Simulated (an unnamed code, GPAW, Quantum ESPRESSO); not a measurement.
# Photoemission of graphene with a substitutional Fe in every 8 sites, part 7 of 10

What would XPS and angle-resolved spectra of graphene with a substitutional Fe in every 8 sites look like?

unnamed code, Quantum ESPRESSO 7.5 and GPAW 26.7.0; DFT, PBEsol, plane-wave PAW, default files, scalar-relativistic (the session's first sound run).

So far, work function, upper face (eV): step 2 (the plain sheet, PBEsol) 4.34; step 3 (relaxing the atoms, PBEsol) 2.94; step 4 (bands, DOS and potential, PBEsol) 2.92; step 5 (with LDA) 3.22; step 7 (Quantum ESPRESSO: planar potential) 2.97.

## (9) Quantum ESPRESSO: bands

Level of this step: DFT, PBEsol, plane waves, ultrasoft GBRV pseudopotentials, scalar-relativistic (Quantum ESPRESSO).

The bands are solved at chosen points on the fixed potential, and their plane-wave coefficients give each state's weight in the small cell's zone.

Contents of bands.in:

```
&control
  calculation = 'bands'
  prefix = 'pes'
  outdir = './tmp'
  pseudo_dir = './pp'
  verbosity = 'high'
  tefield = .true.
  dipfield = .true.
/
&system
  ibrav = 0
  nat = 8
  ntyp = 3
  ecutwfc = 40.0
  ecutrho = 200.0
  occupations = 'smearing'
  nbnd = 32
  smearing = 'fd'
  degauss = 0.0022
  nspin = 2
  starting_magnetization(1) = 0.188
  starting_magnetization(3) = 0.075
  edir = 3
  emaxpos = 0.98
  eopreg = 0.04
  eamp = 0.0
/
&electrons
  conv_thr = 4.8e-08
  mixing_beta = 0.3
  electron_maxstep = 120
  mixing_mode = 'local-TF'
  diago_full_acc = .true.
/
ATOMIC_SPECIES
Fe 55.8450 fe_pbesol_v1.5.uspp.F.UPF
C 12.0110 c_pbesol_v1.2.uspp.F.UPF
C1 12.0110 c_pbesol_v1.2.uspp.F.UPF
CELL_PARAMETERS angstrom
 4.934000000 0.000000000 0.000000000
 -2.467000000 4.272969342 0.000000000
 0.000000000 0.000000000 14.601051540
ATOMIC_POSITIONS crystal
Fe 0.332495100 0.666811491 0.541728160
C 0.665975533 0.333438877 0.475381251
C1 0.334089087 0.167522689 0.474176478
C1 0.159591705 0.839819602 0.481257727
C1 0.159630390 0.320762330 0.481312068
C1 0.831878371 0.665328291 0.474192627
C1 0.831909082 0.167481082 0.474212804
C1 0.678615826 0.839765578 0.481343048
K_POINTS crystal
47
 -0.33333333 -0.33333333 0.00000000 1
 -0.36666667 -0.36666667 0.00000000 1
 -0.40000000 -0.40000000 0.00000000 1
 -0.43333333 -0.43333333 0.00000000 1
 -0.46666667 -0.46666667 0.00000000 1
 0.50000000 0.50000000 0.00000000 1
 ! [... 39 more points ...]
 -0.26666667 -0.46666667 0.00000000 1
 -0.30000000 -0.40000000 0.00000000 1
```

Launch:

```
$ OMP_NUM_THREADS=1 mpirun -n 4 pw.x -nk 4 -in bands.in > bands.out
```

Output:

```text
[banner, memory and clock lines left out]
Program PWSCF v.7.5 starts

          URL

     Presently no symmetry can be used with electric field

     Atomic positions and unit cell read from directory:
     ./tmp/pes.save/

     G-vector sticks info

     bravais-lattice index     =            0
     lattice parameter (alat)  =       9.3239  a.u.
     unit-cell volume          =    2077.3499 (a.u.)^3
     number of atoms/cell      =            8
     number of atomic types    =            3
     number of electrons       =        44.00
     number of Kohn-Sham states=           32
     kinetic-energy cutoff     =      40.0000  Ry
     charge density cutoff     =     200.0000  Ry
     Exchange-correlation= SLA  PW   PSX  PSC
                           (   1   4  10   8   0   0   0)

     celldm(1)=   9.323909  celldm(2)=   0.000000  celldm(3)=   0.000000
     celldm(4)=   0.000000  celldm(5)=   0.000000  celldm(6)=   0.000000

     crystal axes: (cart. coord. in units of alat)
               a(1) = (   1.000000   0.000000   0.000000 )
               a(2) = (  -0.500000   0.866025   0.000000 )
               a(3) = (   0.000000   0.000000   2.959273 )

     reciprocal axes: (cart. coord. in units 2 pi/alat)
               b(1) = (  1.000000  0.577350 -0.000000 )
               b(2) = (  0.000000  1.154701  0.000000 )
               b(3) = (  0.000000 -0.000000  0.337921 )

     PseudoPot. # 1 for Fe read from file:
     ./pp/fe_pbesol_v1.5.uspp.F.UPF
     Pseudo is Ultrasoft + core correction, Zval = 16.0
     Generated by new atomic code, or converted to UPF format
     Using radial grid of  861 points,  6 beta functions with:
                l(1) =   0
                l(2) =   0
                l(3) =   1
                l(4) =   1
                l(5) =   2
                l(6) =   2
     Q(r) pseudized with  8 coefficients,  rinner =    1.000   1.000   1.000
                                                       1.000   1.000

     PseudoPot. # 2 for C  read from file:
     ./pp/c_pbesol_v1.2.uspp.F.UPF
     Pseudo is Ultrasoft + core correction, Zval =  4.0
     Generated by new atomic code, or converted to UPF format
     Using radial grid of  721 points,  4 beta functions with:
                l(1) =   0
                l(2) =   0
                l(3) =   1
                l(4) =   1
     Q(r) pseudized with  8 coefficients,  rinner =    1.100   1.100   1.100

     PseudoPot. # 3 for C  read from file:
     ./pp/c_pbesol_v1.2.uspp.F.UPF
     Pseudo is Ultrasoft + core correction, Zval =  4.0
     Generated by new atomic code, or converted to UPF format
     Using radial grid of  721 points,  4 beta functions with:
                l(1) =   0
                l(2) =   0
                l(3) =   1
                l(4) =   1
     Q(r) pseudized with  8 coefficients,  rinner =    1.100   1.100   1.100

     atomic species   valence    mass     pseudopotential
     Fe               16.00    55.84500     Fe( 1.00)
     C                 4.00    12.01100     C ( 1.00)
     C1                4.00    12.01100     C ( 1.00)

     Starting magnetic structure
     atomic species   magnetization
     Fe              0.188
     C               0.000
     C1              0.075

     No symmetry found

                                    s                        frac. trans.

      isym =  1     identity

 cryst.   s( 1) = (     1          0          0      )
                  (     0          1          0      )
                  (     0          0          1      )

 cart.    s( 1) = (  1.0000000  0.0000000  0.0000000 )
                  (  0.0000000  1.0000000  0.0000000 )
                  (  0.0000000  0.0000000  1.0000000 )

   Cartesian axes

     site n.     atom                  positions (alat units)
         1        Fe     tau(   1) = (  -0.0009106   0.5774757   1.6031214  )
         2        C      tau(   2) = (   0.4992561   0.2887665   1.4067828  )
         3        C1     tau(   3) = (   0.2503277   0.1450789   1.4032175  )
         4        C1     tau(   4) = (  -0.2603181   0.7273051   1.4241729  )
         5        C1     tau(   5) = (  -0.0007508   0.2777883   1.4243337  )
         6        C1     tau(   6) = (   0.4992142   0.5761912   1.4032653  )
         7        C1     tau(   7) = (   0.7481685   0.1450429   1.4033250  )
         8        C1     tau(   8) = (   0.2587330   0.7272583   1.4244253  )

   Crystallographic axes

     site n.     atom                  positions (cryst. coord.)
         1        Fe     tau(   1) = (  0.3324951  0.6668115  0.5417282  )
         2        C      tau(   2) = (  0.6659755  0.3334389  0.4753813  )
         3        C1     tau(   3) = (  0.3340891  0.1675227  0.4741765  )
         4        C1     tau(   4) = (  0.1595917  0.8398196  0.4812577  )
         5        C1     tau(   5) = (  0.1596304  0.3207623  0.4813121  )
         6        C1     tau(   6) = (  0.8318784  0.6653283  0.4741926  )
         7        C1     tau(   7) = (  0.8319091  0.1674811  0.4742128  )
         8        C1     tau(   8) = (  0.6786158  0.8397656  0.4813430  )

     number of k points=    47  Fermi-Dirac smearing, width (Ry)=  0.0022
                       cart. coord. in units 2pi/alat
        k(    1) = (  -0.3333333  -0.5773503   0.0000000), wk =   0.0212766
        k(    2) = (  -0.3666667  -0.6350853   0.0000000), wk =   0.0212766
        k(    3) = (  -0.4000000  -0.6928203   0.0000000), wk =   0.0212766
        k(    4) = (  -0.4333333  -0.7505553   0.0000000), wk =   0.0212766
        k(    5) = (  -0.4666667  -0.8082904   0.0000000), wk =   0.0212766
        k(    6) = (   0.5000000   0.8660254   0.0000000), wk =   0.0212766
        k(    7) = (   0.4666667   0.8082904   0.0000000), wk =   0.0212766
        k(    8) = (   0.4333333   0.7505553   0.0000000), wk =   0.0212766
        k(    9) = (   0.4000000   0.6928203   0.0000000), wk =   0.0212766
        k(   10) = (   0.3666667   0.6350853   0.0000000), wk =   0.0212766
        k(   11) = (   0.3333333   0.5773503   0.0000000), wk =   0.0212766
        k(   12) = (   0.3000000   0.5196152   0.0000000), wk =   0.0212766
        k(   13) = (   0.2666667   0.4618802   0.0000000), wk =   0.0212766
        k(   14) = (   0.2333333   0.4041452   0.0000000), wk =   0.0212766
        k(   15) = (   0.2000000   0.3464102   0.0000000), wk =   0.0212766
        k(   16) = (   0.1666667   0.2886751   0.0000000), wk =   0.0212766
[...]
cryst. coord.
[...]
k(   40) = (  -0.0666667   0.1333333   0.0000000), wk =   0.0212766
        k(   41) = (  -0.1000000   0.2000000   0.0000000), wk =   0.0212766
[...]
Computing kpt #:    12  of    24 on this pool

     Computing kpt #:    13  of    24 on this pool

     Computing kpt #:    14  of    24 on this pool

     Computing kpt #:    15  of    24 on this pool

     Computing kpt #:    16  of    24 on this pool

     Computing kpt #:    17  of    24 on this pool

     Computing kpt #:    18  of    24 on this pool

     Computing kpt #:    19  of    24 on this pool

     Computing kpt #:    20  of    24 on this pool

     Computing kpt #:    21  of    24 on this pool

     Computing kpt #:    22  of    24 on this pool

     Computing kpt #:    23  of    24 on this pool

     Computing kpt #:    24  of    24 on this pool

     ethr =  1.09E-10,  avg # of iterations = 51.8

     End of band structure calculation

 ------ SPIN UP ------------

          k =-0.3333-0.5774 0.0000 (  8838 PWs)   bands (ev):

   -86.9491 -53.3583 -53.2305 -53.2295 -18.3082 -18.1385 -16.0884 -12.7327
   -10.9725 -10.8504  -8.8075  -7.5785  -7.5432  -6.7649  -6.2620  -5.2121
    -5.0954  -4.2035  -3.8344  -2.4679  -1.1403  -1.0129   0.5775   0.9452
     0.9556   1.5114   3.3520   3.7919   3.9567   4.8904   5.0886   5.2151

          k =-0.3667-0.6351 0.0000 (  8862 PWs)   bands (ev):

   -86.9491 -53.3583 -53.2305 -53.2295 -18.4097 -18.0370 -16.0506 -12.8234
   -11.1254 -10.5820  -8.9099  -7.8675  -7.1959  -6.8068  -6.2579  -5.2544
    -4.9999  -4.1902  -3.8369  -2.4623  -1.1488  -1.0476   0.4514   0.9150
     1.1044   1.5873   3.2402   3.6555   4.2499   4.7063   4.9594   5.4639

          k =-0.4000-0.6928 0.0000 (  8870 PWs)   bands (ev):

   -86.9491 -53.3583 -53.2305 -53.2295 -18.5307 -17.9237 -15.9367 -13.0843
   -11.1165 -10.2497  -9.1188  -8.1879  -6.9465  -6.7362  -6.2827  -5.3197
    -4.7938  -4.1653  -3.8191  -2.4755  -1.1913  -1.1191   0.2489   0.8583
     1.3783   1.7757   3.0733   3.4939   4.4099   4.7184   4.8833   5.3325

          k =-0.4333-0.7506 0.0000 (  8850 PWs)   bands (ev):

   -86.9491 -53.3583 -53.2305 -53.2295 -18.6206 -17.8505 -15.7659 -13.4160
   -10.9842  -9.9075  -9.3511  -8.5185  -6.9971  -6.4204  -6.3269  -5.3742
    -4.5875  -4.1593  -3.7056  -2.5701  -1.2767  -1.1636   0.0902   0.7970
     1.6742   1.9973   2.9232   3.3712   4.2166   4.6394   5.0171   5.2182

          k =-0.4667-0.8083 0.0000 (  8868 PWs)   bands (ev):

[...]
k = 0.5000 0.8660 0.0000 (  8882 PWs)   bands (ev):

[...]
k = 0.4667 0.8083 0.0000 (  8868 PWs)   bands (ev):

[...]
k = 0.4333 0.7506 0.0000 (  8850 PWs)   bands (ev):

[...]
k = 0.4000 0.6928 0.0000 (  8870 PWs)   bands (ev):

[...]
k = 0.3667 0.6351 0.0000 (  8862 PWs)   bands (ev):

[...]
k = 0.3333 0.5774 0.0000 (  8838 PWs)   bands (ev):

[...]
k = 0.3000 0.5196 0.0000 (  8841 PWs)   bands (ev):

[...]
k = 0.2667 0.4619 0.0000 (  8859 PWs)   bands (ev):

[...]
k = 0.2333 0.4041 0.0000 (  8863 PWs)   bands (ev):

[...]
k = 0.2000 0.3464 0.0000 (  8869 PWs)   bands (ev):

[...]
k = 0.1667 0.2887 0.0000 (  8893 PWs)   bands (ev):

[...]
k = 0.1333 0.2309 0.0000 (  8889 PWs)   bands (ev):

[...]
k = 0.1000 0.1732 0.0000 (  8903 PWs)   bands (ev):

[...]
k = 0.0667 0.1155 0.0000 (  8913 PWs)   bands (ev):

[...]
k = 0.0333 0.0577 0.0000 (  8895 PWs)   bands (ev):

[...]
k = 0.0000 0.0000 0.0000 (  8887 PWs)   bands (ev):

[...]
k =-0.4444-0.2566 0.0000 (  8890 PWs)   bands (ev):

[...]
k =-0.3889-0.2245 0.0000 (  8874 PWs)   bands (ev):

[...]
k =-0.3333-0.1925 0.0000 (  8890 PWs)   bands (ev):

[...]
k =-0.2778-0.1604 0.0000 (  8888 PWs)   bands (ev):

[...]
k =-0.2222-0.1283 0.0000 (  8896 PWs)   bands (ev):

[...]
k =-0.1667-0.0962 0.0000 (  8906 PWs)   bands (ev):

[...]
k =-0.1111-0.0642 0.0000 (  8923 PWs)   bands (ev):

[...]
k =-0.0556-0.0321 0.0000 (  8899 PWs)   bands (ev):

[...]
k =-0.0333 0.0577 0.0000 (  8895 PWs)   bands (ev):

[...]
k =-0.0667 0.1155 0.0000 (  8913 PWs)   bands (ev):

[...]
k =-0.1000 0.1732 0.0000 (  8903 PWs)   bands (ev):

[...]
k =-0.1333 0.2309 0.0000 (  8889 PWs)   bands (ev):

[...]
k =-0.1667 0.2887 0.0000 (  8893 PWs)   bands (ev):

[...]
k =-0.2000 0.3464 0.0000 (  8869 PWs)   bands (ev):

[...]
k =-0.2333 0.4041 0.0000 (  8863 PWs)   bands (ev):

[...]
k =-0.2667-0.6928 0.0000 (  8859 PWs)   bands (ev):

[...]
k =-0.3000-0.6351 0.0000 (  8841 PWs)   bands (ev):

[...]
------ SPIN DOWN ----------

          k =-0.3333-0.5774 0.0000 (  8838 PWs)   bands (ev):

[...]
k = 0.1111 0.0642 0.0000 (  8923 PWs)   bands (ev):

[...]
k = 0.1667 0.0962 0.0000 (  8906 PWs)   bands (ev):

[...]
k = 0.2222 0.1283 0.0000 (  8896 PWs)   bands (ev):

[...]
k = 0.2778 0.1604 0.0000 (  8888 PWs)   bands (ev):

[...]
k = 0.3333 0.1925 0.0000 (  8890 PWs)   bands (ev):

[...]
k = 0.3889 0.2245 0.0000 (  8874 PWs)   bands (ev):

[...]
k = 0.4444 0.2566 0.0000 (  8890 PWs)   bands (ev):

[...]
k = 0.5000 0.2887 0.0000 (  8882 PWs)   bands (ev):

[...]
k =-0.3333-0.1925 0.0000 (  8890 PWs)   bands (ev):

[...]
k =-0.2778-0.1604 0.0000 (  8888 PWs)   bands (ev):

[...]
k =-0.2222-0.1283 0.0000 (  8896 PWs)   bands (ev):

[...]
k =-0.1667-0.0962 0.0000 (  8906 PWs)   bands (ev):

[...]
k =-0.1111-0.0642 0.0000 (  8923 PWs)   bands (ev):

[...]
k =-0.0556-0.0321 0.0000 (  8899 PWs)   bands (ev):

[...]
k =-0.0333 0.0577 0.0000 (  8895 PWs)   bands (ev):

[...]
k =-0.0667 0.1155 0.0000 (  8913 PWs)   bands (ev):

[...]
k =-0.1000 0.1732 0.0000 (  8903 PWs)   bands (ev):

[...]
k =-0.1333 0.2309 0.0000 (  8889 PWs)   bands (ev):

[...]
k =-0.1667 0.2887 0.0000 (  8893 PWs)   bands (ev):

[...]
k =-0.2000 0.3464 0.0000 (  8869 PWs)   bands (ev):

[...]
k =-0.2333 0.4041 0.0000 (  8863 PWs)   bands (ev):

[...]
k =-0.2667-0.6928 0.0000 (  8859 PWs)   bands (ev):

   -86.9494 -53.3589 -53.2307 -53.2297 -18.6374 -17.7751 -15.9645 -12.9389
   -11.5073 -10.0740  -9.3415  -7.6551  -7.0838  -6.9606  -6.1271  -5.3042
    -4.8942  -4.1143  -3.8250  -2.4290  -1.1842  -1.0990   0.3159   0.8647
     1.2795   1.7243   2.8617   3.8721   4.2597   4.4607   4.8562   5.0939

          k =-0.3000-0.6351 0.0000 (  8841 PWs)   bands (ev):

   -86.9494 -53.3589 -53.2307 -53.2297 -18.4371 -18.0039 -16.0547 -12.7977
   -11.2230 -10.5151  -8.9620  -7.7249  -7.2756  -6.8371  -6.2254  -5.2428
    -5.0265  -4.1838  -3.8363  -2.4567  -1.1484  -1.0445   0.4769   0.8950
     1.0979   1.5781   3.1665   3.8356   4.1371   4.5819   5.2189   5.3068

     XML data file, pseudopotentials, collected wavefunctions

[key lines of the parts left out:]
Dipole field          0.0024 Ry au,
```

Hardware: 4 MPI ranks of Arm Neoverse V1, shared host.

A(k,E), total, spin up over k along the path and E. Zero: Fermi level.

Values in eV⁻¹, 12 rows by 16 columns, each cell a mean:
```
0.10 0.38 0.28 0.30 0.72 1.33 1.70 1.63 0.95 0.51 0.36 0.45 0.34 0.34 0.23 0.10
0.44 0.38 0.28 0.35 0.51 0.43 0.46 0.36 0.57 0.44 0.31 0.47 0.31 0.37 0.44 0.42
0.72 0.34 0.28 0.38 0.53 0.55 0.64 0.59 0.47 0.44 0.16 0.06 0.32 0.27 0.48 0.77
0.44 0.35 0.33 0.36 0.33 0.57 0.62 0.60 0.47 0.29 0.34 0.45 0.60 0.61 0.43 0.44
0.28 0.22 0.13 0.11 0.22 0.20 0.21 0.16 0.19 0.22 0.21 0.14 0.24 0.26 0.45 0.31
0.30 0.53 0.21 0.10 0.20 0.64 0.63 0.69 0.48 0.28 0.22 0.44 0.37 0.39 0.26 0.26
0.32 0.42 0.70 0.49 0.56 0.22 0.33 0.26 0.41 0.38 0.27 0.23 0.40 0.33 0.34 0.31
0.19 0.14 0.29 0.45 0.15 0.12 0.13 0.13 0.13 0.33 0.62 0.42 0.15 0.08 0.11 0.20
0.05 0.10 0.22 0.57 0.65 0.59 0.42 0.52 0.47 0.77 0.76 0.65 0.53 0.41 0.15 0.05
0.02 0.02 0.21 0.54 0.74 0.64 0.35 0.51 0.85 0.31 0.13 0.23 0.32 0.46 0.15 0.02
0.03 0.29 0.60 0.24 0.11 0.11 0.43 0.25 0.07 0.24 0.07 0.02 0.04 0.03 0.44 0.05
0.35 0.46 0.15 0.06 0.04 0.01 0.01 0.01 0.01 0.17 0.17 0.00 0.00 0.01 0.07 0.34
```
Columns: k along the path (Å⁻¹) from 0 to 4.02; rows upwards: E (eV) from -9.7 to 4.17.

Peaks of A(k,E) at the labelled points: for each region the eleven nearest the zero at most, each over 6 % of that point's highest, less those above the energy where the solved bands run out; weight and spread sum the levels within three half widths or 0.3 eV, so near peaks share levels. Peaks of the spectral function:

```
point  weight on  E (eV)  A (1/eV)  weight near the peak  rms spread of levels (eV)
    K      total   -4.24     1.521                 0.507                      0.057
    K      total   -3.34     1.465                 0.344                          0
    K      total   -2.96     1.586                  0.38                          0
    K      total    -1.6     4.729                 1.181                          0
    K      total   -0.16      3.48                 1.126                      0.059
    K      total    1.44     5.571                 1.341                          0
    K      total    1.82     5.259                 1.262                      0.005
    K      total    2.38       1.7                 0.391                          0
    Γ      total   -7.52     6.598                 1.664                          0
    Γ      total   -6.34     1.743                 0.424                          0
    Γ      total    -5.2     3.772                 0.945                          0
    Γ      total   -3.74     3.506                 0.873                          0
    Γ      total   -1.72     6.912                  1.96                      0.066
    Γ      total   -0.04     5.593                  1.44                      0.014
    Γ      total    1.34     6.132                 1.537                          0
    Γ      total    1.84     0.676                 0.115                          0
    Γ      total    3.04     7.824                 1.934                          0
    Γ      total    3.86       7.5                  3.47                      0.082
    Γ      total       4     9.079                  3.47                      0.082
    M      total   -7.52     0.473                 0.112                          0
    M      total    -6.3     4.349                 1.192                      0.024
    M      total    -5.2     4.068                 1.018                          0
    M      total   -3.74     4.172                 1.042                          0
    M      total   -1.72      3.44                 1.347                      0.095
    M      total   -1.54     2.776                 1.347                      0.095
    M      total   -0.04     5.943                 1.519                      0.012
    M      total    1.34     0.763                 0.155                          0
    M      total    1.86     5.134                 1.295                          0
    M      total    3.84     3.348                 0.843                      0.014
```

Levels are drawn here with a half width of 0.08 eV, so heights of A(k,E) don't compare between steps with other widths.

(Continued in part 8 of 10.)

[Logs are printed without paths, hosts, clocks, repeated set-up lines and the standing remarks that a program may print on its own settings, such as how far it seeks lower states.]

[Hosts, paths, dates, database ids (printed as entryN), source tags and the programs' standing remarks are cut or masked in the printed files.]

[Maps of the electrostatic potential energy from the unnamed code leave out the sawtooth potential of an applied field or a dipole correction, so their vacuum need not be flat; work functions include it.]
